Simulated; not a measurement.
# Simulated STM of Pt(100)-(3x1)-Na surface alloy, part 3 of 3

Aim: Tersoff-Hamann images and vacuum spectra of Pt(100)-(3x1)-Na surface alloy.

Plane-wave DFT, PBE-D3(BJ), built-in PAW (the session's first sound run).

So far, work function, upper face (eV): step 2 (relaxing the slab) 4.03.

## 3. Images and spectra (continued)

Level of this step: plane-wave DFT, PBE-D3(BJ), built-in PAW; Tersoff-Hamann images.

Band density in the ca plane at fractional y = 0.000, with atoms of Pt and Na within 0.2 Å of it.

Ten steps, logarithmic in the rise over the least value, from '0' (0.00 Å⁻³) to '9' (0.78 Å⁻³), each cell a mean:
```
01111113689986310147999864210000000000000000
01222212478764211124688753210000000000000000
11233221245542112212356543210000000000000000
11233221123321122221234332100000000000000000
11233221245542112221122221100000000000000000
01122212468874211111101100000000000000000000
01111113688886310110001210000000000000000000
01111113688886310110001210000000000000000000
01122212478875211111100100000000000000000000
01223221246643112221112211100000000000000000
11233221123321122221233332100000000000000000
11233221234432112211356543110000000000000000
01222212468764211114678753210000000000000000
01111113689886310147889864210000000000000000
01111113689987310158999974210000000000000000
01122112588986210147998864210000000000000000
11233211357763111125786653210000000000000000
12333221134431122212344432100000000000000000
12333221123321122211333432100000000000000000
11233211356753112114776543210000000000000000
01122112578985211137998864210000000000000000
01111113689987310158999974210000000000000000
```
Columns run along c (16.0 Å, from fractional 0.28 to 0.96 of the cell), rows up along a (8.3 Å). Atoms in or near the plane, at fractional coordinates: Pt at (0.44, 0.00), Pt at (0.44, 0.33), Pt at (0.44, 0.67), Pt at (0.60, 0.01), Pt at (0.60, 0.33), Na at (0.63, 0.67).

By hand: a state at energy E under a flat barrier decays with κ = 0.512 √(barrier in eV) Å⁻¹. For the window at +0.1 V the mean barrier is 4.02 − (+0.05) = 3.97 eV, so κ = 1.02 Å⁻¹ for states at the zone centre; the fit gives 1.09 Å⁻¹. It is larger, as for states with momentum along the surface, which decay faster.

Over the biases and setpoints the corrugation runs from 0.19 to 0.59 Å.

## 4. The same run with other settings

A run with a changed input: it repeats the earlier run that gave the images with kpoints.mp_grid.grid from [8, 22, 1] to [2, 6, 1]; its output block differs too.

Contents of input.yaml:

```yaml
crystal:
  lattice:
    - [8.3155757468, 0.0, 0.0]
    - [0.0, 2.7718585823, 0.0]
    - [0.0, 0.0, 23.66]
  atoms:
    - { symbol: Pt, position: [0.1666666667, 0.5, 0.3592561285] }
    - { symbol: Pt, position: [0.5000000017, 0.5, 0.3592561285] }
    - { symbol: Pt, position: [0.8333333317, 0.5, 0.3592561285] }
    - { symbol: Pt, position: [1.7e-09, 0.0, 0.4420963652] }
    - { symbol: Pt, position: [0.3333333317, 0.0, 0.4420963652] }
    - { symbol: Pt, position: [0.6666666667, 0.0, 0.4420963652] }
    - { symbol: Pt, position: [0.1666666667, 0.5, 0.5221257337] }
    - { symbol: Pt, position: [0.5078976745, 0.5, 0.5285279917] }
    - { symbol: Pt, position: [0.8254356588, 0.5, 0.5285279917] }
    - { symbol: Pt, position: [0.005257828, 0.0, 0.6042665732] }
    - { symbol: Pt, position: [0.3280755054, 0.0, 0.6042665732] }
    - { symbol: Na, position: [0.6666666667, 0.0, 0.6296318301] }
kpoints:
  mp_grid: { grid: [2, 6, 1] }
hamiltonian:
  xc: pbe
  dispersion: d3bj
scf:
  occupations: { method: fermi_dirac, width: 0.05 }
  convergence: { dr2_threshold: 1.0e-09 }
  n_extra_bands: 25
efield:
  axis: 3
  dipole_correction: true
  ramp_position: 0.97
  ramp_width: 0.06
output:
  band_densities: [{ e_range: [-0.5, 0] }, { e_range: [0, 0.5] }]
  write_potential: true
  write_density: true
  volumetric_format: npy
```

Launch:

```bash
$ dft run input.yaml --threads 4 --pin off --max-ram 6144MiB --backend cpu --events-out ev --progress --plain --runs-dir out
```

Numbers of over 12 decimals in the logs are rounded to 6 here.

The program printed:

```text
[...]
Crystal: 12 atoms, lattice volume = 545.354 Å³
Basis set: ecut = 420 eV, 10685 PW (Γ)
Bands: 129, of which v1, the nominal top of the filled ones, is band 104 counted from 1 (103 counted from 0)
Symmetry: 4 space group operations
[...]
k-points: 8 of 12
[...]
SCF iter   1: F=—  HF=-139242.282355 eV  |F-HF|=—  |Δ(HF+E_count)|=         —  Δρ=1.22e-2  dr2=7.22e0  ethr=1.77e-3  p=0.147 e·Å  D=4.87e-2 V/Å  ΔV_dip=-1.15 eV  dr2_dipole=2.23e0  V_vac-E_F(+/−)=4.01/5.17 eV  ⟨swp⟩=8.8  Hψ=4362  notcnv=0  defer=73
[...]
SCF iter  15: F=-139242.135233 eV  HF=-139242.135233 eV  |F-HF|=2.33e-10  |Δ(HF+E_count)|=  6.98e-10  Δρ=2.13e-7  dr2=6.69e-10  ethr=1.00e-12  p=0.209 e·Å  D=6.94e-2 V/Å  ΔV_dip=-1.64 eV  dr2_dipole=3.21e-12  V_vac-E_F(+/−)=3.99/5.64 eV  ⟨swp⟩=15.9  Hψ=3669  notcnv=0
SCF 1 converged in 15 iterations: F = -139242.135233 eV  dr2 = 6.69e-10
[...]
SCF converged after 15 iterations
Free energy (F): -139242.135233 eV
[...]
Internal energy: -139241.972506 eV  (E = F + TS)
E sigma→0 (E₀):  -139242.053870 eV
Entropy (-TS):   -0.162727 eV (-13.561 meV/atom)
Fermi energy:    4.051160 eV
Dipole field:    D = 0.069402 V/Å  (p = 0.209164 e·Å, saw-weighted, corrected)
Work function:   Φ+ = 3.9931 eV   Φ− = 5.6351 eV
[...]
--- Band table (eV; the first three rows and the last of 8) ---
  k-point 0: bands = [... 100 lower, 3.5905, 3.7045, 3.7414, 4.0043, 4.0785, 4.0987, 4.1263, 4.1933, ... 21 higher]
  k-point 1: bands = [... 100 lower, 3.4289, 3.5628, 3.6413, 3.7566, 3.9015, 3.9536, 4.1677, 4.2785, ... 21 higher]
  k-point 2: bands = [... 100 lower, 3.6177, 3.7698, 3.7901, 4.0155, 4.0585, 4.0615, 4.3191, 4.8857, ... 21 higher]
  k-point 7: bands = [... 100 lower, 4.6484, 4.6766, 5.2015, 6.0834, 6.3145, 6.3804, 6.5261, 6.6678, ... 21 higher]
--- Band densities, each state counted as filled ---
  window                                       electrons  max residual (eV)  cut levels
  e_range: [-0.5, 0]                            8.333333             2.3e-6           0
  e_range: [0, 0.5]                             7.333333             2.4e-5           0
```

Run time: 24 s. Hardware: 4 threads of Arm Neoverse V1, shared host; peak memory 1.7 GiB; 90 s of CPU time.

```tsv
quantity	this run	earlier run	difference
work function, upper face (eV)	3.993	4.020	-0.027
work function, lower face (eV)	5.635	5.677	-0.042
dipole along the normal (e·Å)	0.2092	0.2111	-0.0019
decay constant at -0.5 V (Å⁻¹)	1.095	1.086	0.0085
corrugation at -0.5 V, setpoint from 2.5 Å (Å)	0.4357	0.4246	0.011
decay constant at +0.5 V (Å⁻¹)	0.9779	1.017	-0.039
corrugation at +0.5 V, setpoint from 2.5 Å (Å)	0.4645	0.3758	0.089
```

What moves beyond 0.01 in its unit (for the dipole 0.5 % and 5e-5 e·Å, for corrugations under 0.1 Å a tenth of their size): corrugation at +0.5 V, setpoint from 2.5 Å (+0.0887 Å), work function, lower face (-0.0418 eV), decay constant at +0.5 V (-0.0388 Å⁻¹), work function, upper face (-0.0268 eV) and dipole along the normal (-0.00191 e·Å), among others.

The change shows in the results, which are not taken further.

## 5. The same run with other settings: efield.amplitude = 0.05

Another changed input: it repeats the earlier run that gave the images with efield.amplitude to 0.05; its output block differs too.

input.yaml, as its differences from that of step 4:

```diff
@@ -19,3 +19,3 @@
 kpoints:
-  mp_grid: { grid: [2, 6, 1] }
+  mp_grid: { grid: [8, 22, 1] }
 hamiltonian:
@@ -32,2 +32,3 @@
   ramp_width: 0.06
+  amplitude: 0.05
 output:
```

The program printed:

```text
[...]
Crystal: 12 atoms, lattice volume = 545.354 Å³
Basis set: ecut = 420 eV, 10685 PW (Γ)
Bands: 129, of which v1, the nominal top of the filled ones, is band 104 counted from 1 (103 counted from 0)
Symmetry: 4 space group operations
[...]
k-points: 60 of 176
[...]
SCF iter   1: F=—  HF=-139245.939610 eV  |F-HF|=—  |Δ(HF+E_count)|=         —  Δρ=5.21e-2  dr2=2.01e1  ethr=3.10e-3  p=0.057 e·Å  D=1.90e-2 V/Å  ΔV_dip=-0.45 eV  dr2_dipole=3.21e-1  V_vac-E_F(+/−)=5.10/4.46 eV  ⟨swp⟩=8.0  Hψ=32450  notcnv=0  defer=393
[...]
SCF iter  17: F=-139241.893335 eV  HF=-139241.893335 eV  |F-HF|=1.75e-10  |Δ(HF+E_count)|=  5.53e-10  Δρ=1.11e-7  dr2=1.56e-10  ethr=1.00e-12  p=0.269 e·Å  D=8.94e-2 V/Å  ΔV_dip=-2.11 eV  dr2_dipole=2.40e-14  V_vac-E_F(+/−)=4.33/5.36 eV  ⟨swp⟩=3.2  Hψ=15930  notcnv=0
SCF 1 converged in 17 iterations: F = -139241.893335 eV  dr2 = 1.56e-10
[...]
SCF converged after 17 iterations
Free energy (F): -139241.893335 eV
[...]
Internal energy: -139241.728770 eV  (E = F + TS)
E sigma→0 (E₀):  -139241.811052 eV
Entropy (-TS):   -0.164565 eV (-13.714 meV/atom)
Fermi energy:    4.027267 eV
Dipole field:    D = 0.089379 V/Å  (p = 0.269373 e·Å, saw-weighted, corrected)
Work function:   not extracted (applied field tilts the vacuum); planar V_es + V_field profile in the machine report
[...]
--- Band table (eV; the first three rows and the last of 60) ---
  k-point 0: bands = [... 100 lower, 3.5706, 3.6572, 3.7079, 3.9613, 4.0490, 4.0492, 4.0979, 4.1628, ... 21 higher]
  k-point 1: bands = [... 100 lower, 3.4796, 3.5949, 3.7256, 3.8337, 3.9863, 4.0078, 4.1061, 4.1362, ... 21 higher]
  k-point 2: bands = [... 100 lower, 3.4998, 3.5007, 3.6741, 3.7185, 3.8958, 3.9379, 3.9777, 4.0425, ... 21 higher]
  k-point 59: bands = [... 100 lower, 4.5810, 4.6357, 5.1220, 6.0629, 6.2726, 6.3287, 6.4711, 6.6131, ... 21 higher]
--- Band densities, each state counted as filled ---
  window                                       electrons  max residual (eV)  cut levels
  e_range: [-0.5, 0]                            9.250000             5.0e-6           0
  e_range: [0, 0.5]                             6.750000             6.4e-5           0
```

It took 4 min on 4 threads; peak memory 4.5 GiB.

This step gave:

```yaml
energy_at_zero_smearing: -139241.8111 eV
dipole_along_the_normal: 0.2694 e·Å
decay_constant_at_minus_0p5_v: 1.108 Å⁻¹
decay_constant_at_plus_0p5_v: 1.040 Å⁻¹
```

Tip height over the top atom over a1 and a2. Constant current at the density 2.294e-04 e/Å^3, sample bias -0.5 V.

Values in Å, 12 rows by 16 columns, each cell a mean:
```
2.54 2.44 2.35 2.36 2.46 2.55 2.61 2.61 2.59 2.55 2.52 2.52 2.55 2.59 2.61 2.60
2.53 2.43 2.33 2.34 2.44 2.54 2.59 2.60 2.58 2.54 2.51 2.52 2.55 2.58 2.60 2.59
2.50 2.40 2.31 2.32 2.42 2.52 2.57 2.58 2.56 2.53 2.51 2.51 2.53 2.57 2.58 2.57
2.47 2.37 2.27 2.28 2.38 2.48 2.54 2.56 2.54 2.52 2.50 2.50 2.52 2.55 2.56 2.54
2.45 2.34 2.24 2.25 2.36 2.46 2.52 2.54 2.53 2.51 2.49 2.49 2.51 2.53 2.54 2.52
2.44 2.33 2.23 2.24 2.34 2.45 2.51 2.53 2.52 2.50 2.48 2.49 2.50 2.53 2.53 2.51
2.44 2.33 2.23 2.24 2.35 2.45 2.52 2.54 2.53 2.50 2.49 2.49 2.51 2.53 2.53 2.51
2.46 2.36 2.26 2.27 2.37 2.47 2.53 2.55 2.54 2.51 2.49 2.49 2.52 2.54 2.55 2.53
2.49 2.39 2.29 2.30 2.40 2.50 2.56 2.57 2.55 2.52 2.50 2.50 2.53 2.56 2.57 2.55
2.52 2.42 2.33 2.34 2.43 2.53 2.58 2.59 2.57 2.54 2.51 2.51 2.54 2.58 2.59 2.58
2.54 2.44 2.35 2.36 2.45 2.55 2.60 2.61 2.58 2.55 2.52 2.52 2.55 2.59 2.61 2.60
2.55 2.45 2.36 2.37 2.46 2.56 2.61 2.62 2.59 2.55 2.52 2.52 2.55 2.59 2.62 2.61
```
Columns: a1 from 0 to 0.967; rows upwards: a2 from 0 to 0.95.

Tip height over the top atom over a1 and a2. Constant current at the density 2.527e-04 e/Å^3, sample bias +0.5 V.

Ten even steps from '_' (2.24 Å) to '@' (2.61 Å):
```
%%**++--::::::--++**%%@@@@@@@@@@@@%%%%######%%%%@@@@@@@@@@@@
##**++--::::::--++**##%%@@@@@@@@@@%%%%######%%%%@@@@@@@@@@%%
##**++--::::::--++**##%%@@@@@@@@%%%%##########%%%%@@@@@@@@%%
##**==--::..::--==**##%%@@@@@@@@%%%%##########%%%%@@@@@@@@%%
##++==::......::==++##%%%%@@@@@@%%%%##########%%%%@@@@@@%%%%
**++==::..__..::==++**##%%%%%%%%%%##############%%%%%%%%%%##
**++--::..__..::--++**##%%%%%%%%%%######**######%%%%%%%%%%##
**++--..______..--++**##%%%%%%%%%%######**######%%%%%%%%%%##
**==--..______..--==**####%%%%%%%%####******####%%%%%%%%####
**==--..______..--==**####%%%%%%%%####******####%%%%%%%%####
**==--..______..--==**####%%%%%%%%####******####%%%%%%%%####
**++--..______..--++**##%%%%%%%%%%######**######%%%%%%%%%%##
**++--::..__..::--++**##%%%%%%%%%%######**######%%%%%%%%%%##
**++==::..__..::==++**##%%%%%%%%%%##############%%%%%%%%%%##
##++==::......::==++##%%%%@@@@@@%%%%##########%%%%@@@@@@%%%%
##**==--::..::--==**##%%@@@@@@@@%%%%##########%%%%@@@@@@@@%%
##**++--::::::--++**##%%@@@@@@@@%%%%##########%%%%@@@@@@@@%%
##**++--::::::--++**##%%@@@@@@@@@@%%%%######%%%%@@@@@@@@@@%%
%%**++--::::::--++**%%@@@@@@@@@@@@%%%%######%%%%@@@@@@@@@@@@
%%**++==::::::==++**%%@@@@@@@@@@@@%%%%######%%%%@@@@@@@@@@@@
```
Columns: a1 from 0 to 0.967; rows upwards: a2 from 0 to 0.95.

```tsv
quantity	this run	earlier run	difference
dipole along the normal (e·Å)	0.2694	0.2111	0.058
decay constant at -0.5 V (Å⁻¹)	1.108	1.086	0.022
corrugation at -0.5 V, setpoint from 2.5 Å (Å)	0.4177	0.4246	-0.0069
decay constant at +0.5 V (Å⁻¹)	1.040	1.017	0.024
corrugation at +0.5 V, setpoint from 2.5 Å (Å)	0.3676	0.3758	-0.0082
```

The applied field differs between the two, so the dipoles differ in any case.

Besides the dipole, what moves beyond 0.01 in its unit (for the dipole 0.5 % and 5e-5 e·Å, for corrugations under 0.1 Å a tenth of their size): decay constant at +0.5 V (+0.0237 Å⁻¹) and decay constant at -0.5 V (+0.0218 Å⁻¹).

## 6. What came out

```
work function                                                         : 4.02 eV
filled states, sample bias -0.1 V, setpoint the mean density at 2.5 Å : corrugation 0.59 Å, highest 1.0 Å off the nearest upper atom (Na)
filled states, sample bias -0.1 V, setpoint the mean density at 4 Å   : corrugation 0.54 Å, highest over Na
filled states, sample bias -0.5 V, setpoint the mean density at 2.5 Å : corrugation 0.42 Å, highest 0.9 Å off the nearest upper atom (Pt)
filled states, sample bias -0.5 V, setpoint the mean density at 4 Å   : corrugation 0.33 Å, highest over Na
filled states, sample bias -1 V, setpoint the mean density at 2.5 Å   : corrugation 0.32 Å, highest over Pt
filled states, sample bias -1 V, setpoint the mean density at 4 Å     : corrugation 0.23 Å, highest 1.1 Å off the nearest upper atom (Na)
empty states, sample bias +0.1 V, setpoint the mean density at 2.5 Å  : corrugation 0.37 Å, highest 0.7 Å off the nearest upper atom (Pt)
empty states, sample bias +0.1 V, setpoint the mean density at 4 Å    : corrugation 0.19 Å, highest 0.9 Å off the nearest upper atom (Pt)
empty states, sample bias +0.5 V, setpoint the mean density at 2.5 Å  : corrugation 0.38 Å, highest 1.0 Å off the nearest upper atom (Pt)
empty states, sample bias +0.5 V, setpoint the mean density at 4 Å    : corrugation 0.27 Å, highest over Na
empty states, sample bias +1 V, setpoint the mean density at 2.5 Å    : corrugation 0.58 Å, highest over Na
empty states, sample bias +1 V, setpoint the mean density at 4 Å      : corrugation 0.51 Å, highest over Na
```

**Reading.** The bright spots lie over a point to the side of Na or, by bias and height, over Na or, by bias and height, over a point to the side of Pt or, by bias and height, over Pt or, by bias and height, over a site between the upper atoms in the filled states and over a point to the side of Pt or, by bias and height, over Na in the empty states, with corrugations from 0.19 to 0.59 Å. Between 3 and 5 Å the density falls as exp(−2κz) with κ from 0.95 to 1.12 Å⁻¹, so the current drops by a factor of 6.7 to 9.4 per ångström. Windows of 0.1 eV or less hold few states of the mesh, so their images are sensitive to sampling. The Tersoff-Hamann model takes an s-wave tip and leaves out forces between tip and sample. Images nearer than 3 Å are at the edge of what it can describe. The in-plane cell was held at the value typed in, not relaxed. Spin-orbit coupling is left out, which matters for the bands of elements this heavy.

[Logs are printed without paths, hosts, clocks, repeated set-up lines and the standing remarks that a program may print on its own settings, such as how far it seeks lower states.]

[Hosts, paths, dates, database ids (printed as entryN), source tags and the programs' standing remarks are cut or masked in the printed files.]
